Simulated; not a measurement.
## HfSi (model cell, started as CsCl type), mode at q = (0, -0.5, -0.5) of 89.2i cm⁻¹, pattern of space group no. 51: energy from the parent against largest atomic shift, fitted and tested on a withheld row

System: HfSi (model cell, started as CsCl type), mode at q = (0, -0.5, -0.5) of 89.2i cm⁻¹, pattern of space group no. 51, 2 Hf and 2 Si in the cell. Cell as run: a = 3.223, b = 4.558, c = 4.558 Å, angles 90.0, 90.0, 90.0°, 4 atoms. From the study “HfSi (model cell, started as CsCl type): a soft mode frozen in”.

Method: DFT LDA, scalar-relativistic, plane waves, PAW. Settings shared by all rows: cutoff 420 eV, Methfessel-Paxton occupations, smearing width 0.2 eV. Each path keeps the symmetry of its pattern, so a lower phase may lie along a pattern not tried. Spin-orbit coupling is left out, which can matter for the heavy elements here. The starting cell was built on a prototype and not taken from a measurement, so the phase need not exist.

Results; the value marked ? is withheld:

| largest atomic shift (Å) | energy from the parent (meV/atom) |
| --- | --- |
| 0 | 0.00 |
| 0.04 | -0.98 |
| 0.08 | ? |
| 0.14 | -10.81 |
| 0.22 | -18.79 |
| 0.32 | -17.91 |
| 0.45 | 26.90 |

Choose a law, fit it, and give the withheld energy from the parent (largest atomic shift = 0.08 Å).

**Law.** Measured from the parent, where it is zero, the energy is expanded in even powers of the amplitude, as for a mode whose two signs are alike. In symbols, E = c2 u² + c4 u⁴ + c6 u⁶, with energy from the parent in meV/atom.

**Fit.** Least squares on 5 rows gives c2 = -626.013, c4 = 5094.67 and c6 = -6653.9.

| largest atomic shift (Å) | computed | fit | computed − fit |
| --- | --- | --- | --- |
| 0.04 | -0.98 | -0.989 | 0.009 |
| 0.14 | -10.81 | -10.363 | -0.447 |
| 0.22 | -18.79 | -19.119 | 0.329 |
| 0.32 | -17.91 | -17.827 | -0.083 |
| 0.45 | 26.90 | 26.893 | 0.007 |

The quadratic term is negative, so the parent is unstable along this mode; the fit's minimum lies at u = 0.267 Å, 21.1 meV/atom down.

**Prediction.** At largest atomic shift = 0.08 Å the law predicts -3.800 meV/atom. The computed value is -3.96 meV/atom, 0.160 below the prediction. The row lies between fitted rows, so this is an interpolation. The miss is smaller than the rms residual of the fit, 0.251.

Wall times in the study that this comes from, which may hold more runs than are used here (LDA, HfSi, cutoff 420 eV), all on 4 threads of Arm Neoverse V2, shared host:

| run | atoms | k-mesh | q-mesh | runs | wall time |
| --- | --- | --- | --- | --- | --- |
| SCF | 2 | 6×6×6 | – | 1 | 0.39 s |
| cell relaxation | 2 | 14×14×14 | – | 1 | 5 s |
| SCF | 2 | 14×14×14 | – | 1 | 1 s |
| cell relaxation | 2 | 16×16×16 | – | 1 | 5.6 s |
| DFPT phonons | 2 | 16×16×16 | – | 1 | 15 s |
| DFPT phonons | 2 | 16×16×16 | 4×4×4 | 1 | 11 min |
| SCF | 8 | 12×8×4 | – | 8 | 16 to 19 s each |
| cell relaxation | 8 | 12×8×4 | – | 1 | 5.3 min |
| cell relaxation | 2 | 12×12×16 | – | 1 | 9.1 s |
| DFPT phonons | 2 | 12×12×16 | – | 1 | 31 s |
| SCF | 4 | 14×10×10 | – | 8 | 5.8 to 13 s each |

[Hosts, paths, dates, database ids (printed as entryN), source tags and the programs' standing remarks are cut or masked in the printed files.]
